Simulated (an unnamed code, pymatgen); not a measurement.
# Simulating diffraction from Sc6S

Wanted: positions, intensities and indices of the lines of Sc6S. The structure is made up (other elements in a known structure type) and was relaxed with DFT (PBE) in that symmetry; it need not be stable.

Library: pymatgen 2026.9.24; kinematic powder X-ray diffraction, neutral independent atoms without anomalous dispersion, Lorentz-polarisation factor of an unpolarised beam without monochromator. For the neutron runs: kinematic powder neutron diffraction, constant wavelength, bound coherent scattering lengths of natural elements, Lorentz factor 1/(sin² θ cos θ), nuclear scattering alone.

## Run 1: Co Kα1 X-rays, λ = 1.78896 Å

run.py:

```python
from pymatgen.analysis.diffraction.xrd import XRDCalculator
from pymatgen.core import Lattice, Structure

s = Structure.from_spacegroup(
    "P-31m", Lattice.hexagonal(5.91066, 5.46785),
    ["Sc", "S"],
    [[0.34809, 0.34809, 0.74419],
     [0, 0, 0]], tol=1e-3)
print(s.composition.formula, "|", len(s), "sites | density %.3f g/cm^3" % s.density)
calc = XRDCalculator(wavelength="CoKa1")
pat = calc.get_pattern(s, two_theta_range=(0, 65))
print("2theta      d       I   hkl x multiplicity")
for tt, d, i, hkls in zip(pat.x, pat.d_hkls, pat.y, pat.hkls):
    if i >= 0.1:
        print("%7.3f %7.4f %7.2f  " % (tt, d, i) + " ".join("(" + " ".join(map(str, h["hkl"])) + ")x%d" % h["multiplicity"] for h in hkls))
```

```console
$ python run.py
```

```text
Sc6 S1 | 7 sites | density 3.029 g/cm^3
2theta      d       I   hkl x multiplicity
 18.831  5.4679    1.40  (0 0 0 1)x2
 20.128  5.1188    2.47  (1 0 -1 0)x6
 27.698  3.7368    6.20  (1 0 -1 1)x12
 35.236  2.9553   13.40  (2 -1 -1 0)x6
 38.195  2.7339   19.62  (0 0 0 2)x2
 40.247  2.5999  100.00  (2 -1 -1 1)x12
 40.912  2.5594    3.48  (2 0 -2 0)x6
 43.545  2.4115    3.16  (1 0 -1 2)x12
 45.397  2.3180    1.27  (2 0 -2 1)x12
 52.937  2.0069   21.73  (2 -1 -1 2)x12
 55.075  1.9347    0.95  (3 -1 -2 0)x12
 58.736  1.8239    2.63  (3 -1 -2 1)x24
 58.782  1.8226    0.36  (0 0 0 3)x2
 62.792  1.7170    0.44  (1 0 -1 3)x12
 63.233  1.7063   19.24  (3 0 -3 0)x6
```

It took 1.6 s on 4 threads of AMD EPYC 7B13 (Zen 3), on a shared host, peak memory 0.17 GiB.

15 lines are printed; the strongest is 2 -1 1 at 40.25° (d = 2.600 Å).

## Run 2: Co Kα1 X-rays, λ = 1.78896 Å

Changes to run.py:

```diff
@@ -6 +6 @@
-    ["Sc", "S"],
+    [{"Sc": 0.95}, "S"],
```

```console
$ python run.py
```

```text
Sc5.7 S1 | 7 sites | density 2.894 g/cm^3
2theta      d       I   hkl x multiplicity
 18.831  5.4679    1.61  (0 0 0 1)x2
 20.128  5.1188    2.92  (1 0 -1 0)x6
 27.698  3.7368    6.85  (1 0 -1 1)x12
 35.236  2.9553   12.90  (2 -1 -1 0)x6
 38.195  2.7339   19.29  (0 0 0 2)x2
 40.247  2.5999  100.00  (2 -1 -1 1)x12
 40.912  2.5594    3.66  (2 0 -2 0)x6
 43.545  2.4115    3.39  (1 0 -1 2)x12
 45.397  2.3180    1.41  (2 0 -2 1)x12
 52.937  2.0069   22.12  (2 -1 -1 2)x12
 55.075  1.9347    1.04  (3 -1 -2 0)x12
 58.736  1.8239    2.75  (3 -1 -2 1)x24
 58.782  1.8226    0.38  (0 0 0 3)x2
 62.792  1.7170    0.48  (1 0 -1 3)x12
 63.233  1.7063   19.42  (3 0 -3 0)x6
```

It took 1.7 s on 4 threads of AMD EPYC 7B13 (Zen 3), on a shared host, peak memory 0.17 GiB.

15 lines are printed; the strongest is 2 -1 1 at 40.25° (d = 2.600 Å), with vacancies on the Sc site 1, x = 0.05.

## Run 3: Co Kα1 X-rays, λ = 1.78896 Å

Changes to run.py:

```diff
@@ -6 +6 @@
-    [{"Sc": 0.95}, "S"],
+    [{"Sc": 0.9}, "S"],
```

```console
$ python run.py
```

```text
Sc5.4 S1 | 7 sites | density 2.759 g/cm^3
2theta      d       I   hkl x multiplicity
 18.831  5.4679    1.86  (0 0 0 1)x2
 20.128  5.1188    3.46  (1 0 -1 0)x6
 27.698  3.7368    7.59  (1 0 -1 1)x12
 35.236  2.9553   12.35  (2 -1 -1 0)x6
 38.195  2.7339   18.91  (0 0 0 2)x2
 40.247  2.5999  100.00  (2 -1 -1 1)x12
 40.912  2.5594    3.87  (2 0 -2 0)x6
 43.545  2.4115    3.66  (1 0 -1 2)x12
 45.397  2.3180    1.58  (2 0 -2 1)x12
 52.937  2.0069   22.56  (2 -1 -1 2)x12
 55.075  1.9347    1.14  (3 -1 -2 0)x12
 58.736  1.8239    2.89  (3 -1 -2 1)x24
 58.782  1.8226    0.40  (0 0 0 3)x2
 62.792  1.7170    0.54  (1 0 -1 3)x12
 63.233  1.7063   19.61  (3 0 -3 0)x6
```

It took 2 s on 4 threads of AMD EPYC 7B13 (Zen 3) (shared host), peak memory 0.17 GiB.

15 lines are printed; the strongest is 2 -1 1 at 40.25° (d = 2.600 Å), with vacancies on the Sc site 1, x = 0.1.

## Run 4: Co Kα1 X-rays, λ = 1.78896 Å

Changes to run.py:

```diff
@@ -6 +6 @@
-    [{"Sc": 0.9}, "S"],
+    [{"Sc": 0.8}, "S"],
```

```console
$ python run.py
```

```text
Sc4.8 S1 | 7 sites | density 2.488 g/cm^3
2theta      d       I   hkl x multiplicity
 18.831  5.4679    2.52  (0 0 0 1)x2
 20.128  5.1188    4.91  (1 0 -1 0)x6
 27.698  3.7368    9.51  (1 0 -1 1)x12
 35.236  2.9553   11.11  (2 -1 -1 0)x6
 38.195  2.7339   18.03  (0 0 0 2)x2
 40.247  2.5999  100.00  (2 -1 -1 1)x12
 40.912  2.5594    4.39  (2 0 -2 0)x6
 43.545  2.4115    4.32  (1 0 -1 2)x12
 45.397  2.3180    1.99  (2 0 -2 1)x12
 52.937  2.0069   23.60  (2 -1 -1 2)x12
 55.075  1.9347    1.40  (3 -1 -2 0)x12
 58.736  1.8239    3.26  (3 -1 -2 1)x24
 58.782  1.8226    0.45  (0 0 0 3)x2
 62.792  1.7170    0.69  (1 0 -1 3)x12
 63.233  1.7063   20.06  (3 0 -3 0)x6
```

Run time: 1.6 s on 4 threads of AMD EPYC 7B13 (Zen 3), with other jobs on the host, peak memory 0.17 GiB.

15 lines are printed; the strongest is 2 -1 1 at 40.25° (d = 2.600 Å), with vacancies on the Sc site 1, x = 0.2.

## Run 5: neutrons of λ = 2.52 Å

Changes to run.py:

```diff
@@ -1 +1 @@
-from pymatgen.analysis.diffraction.xrd import XRDCalculator
+from pymatgen.analysis.diffraction.neutron import NDCalculator
@@ -6 +6 @@
-    [{"Sc": 0.8}, "S"],
+    ["Sc", "S"],
@@ -10,2 +10,2 @@
-calc = XRDCalculator(wavelength="CoKa1")
-pat = calc.get_pattern(s, two_theta_range=(0, 65))
+calc = NDCalculator(wavelength=2.52, debye_waller_factors={"Sc": 0.6, "S": 0.85})
+pat = calc.get_pattern(s, two_theta_range=(10, 80))
```

```console
$ python run.py
```

```text
Sc6 S1 | 7 sites | density 3.029 g/cm^3
2theta      d       I   hkl x multiplicity
 39.411  3.7368    0.43  (1 0 -1 1)x12
 50.472  2.9553   17.88  (2 -1 -1 0)x6
 54.887  2.7339   22.70  (0 0 0 2)x2
 57.978  2.5999  100.00  (2 -1 -1 1)x12
 58.984  2.5594    1.49  (2 0 -2 0)x6
 62.999  2.4115    0.96  (1 0 -1 2)x12
 65.854  2.3180    0.13  (2 0 -2 1)x12
 77.781  2.0069   25.28  (2 -1 -1 2)x12
```

It took 1.7 s on 4 threads of AMD EPYC 7B13 (Zen 3), with other jobs on the host, peak memory 0.17 GiB.

8 lines are printed; the strongest is 111 at 57.98° (d = 2.600 Å).

**Reading.** The cell of run 1 is trigonal, P-31m. In the true structure no condition holds for general hkl: the lattice is primitive. The space group sets no further condition on zones or rows. Absences alone leave P3, P-3, P312, P321, P3m1, P31m, P-31m, P-3m1, P6, P-6, P6/m, P622, P6mm, P-6m2, P-62m and P6/mmm; intensities must choose among them. pymatgen writes hexagonal indices with four numbers and prints one member of each family of equal d, which need not be the member that the centring allows; its multiplicities count absent members too.

[Logs are printed without paths, hosts, clocks, repeated set-up lines and the standing remarks that a program may print on its own settings, such as how far it seeks lower states.]

[A formula made up here can match a known compound.]
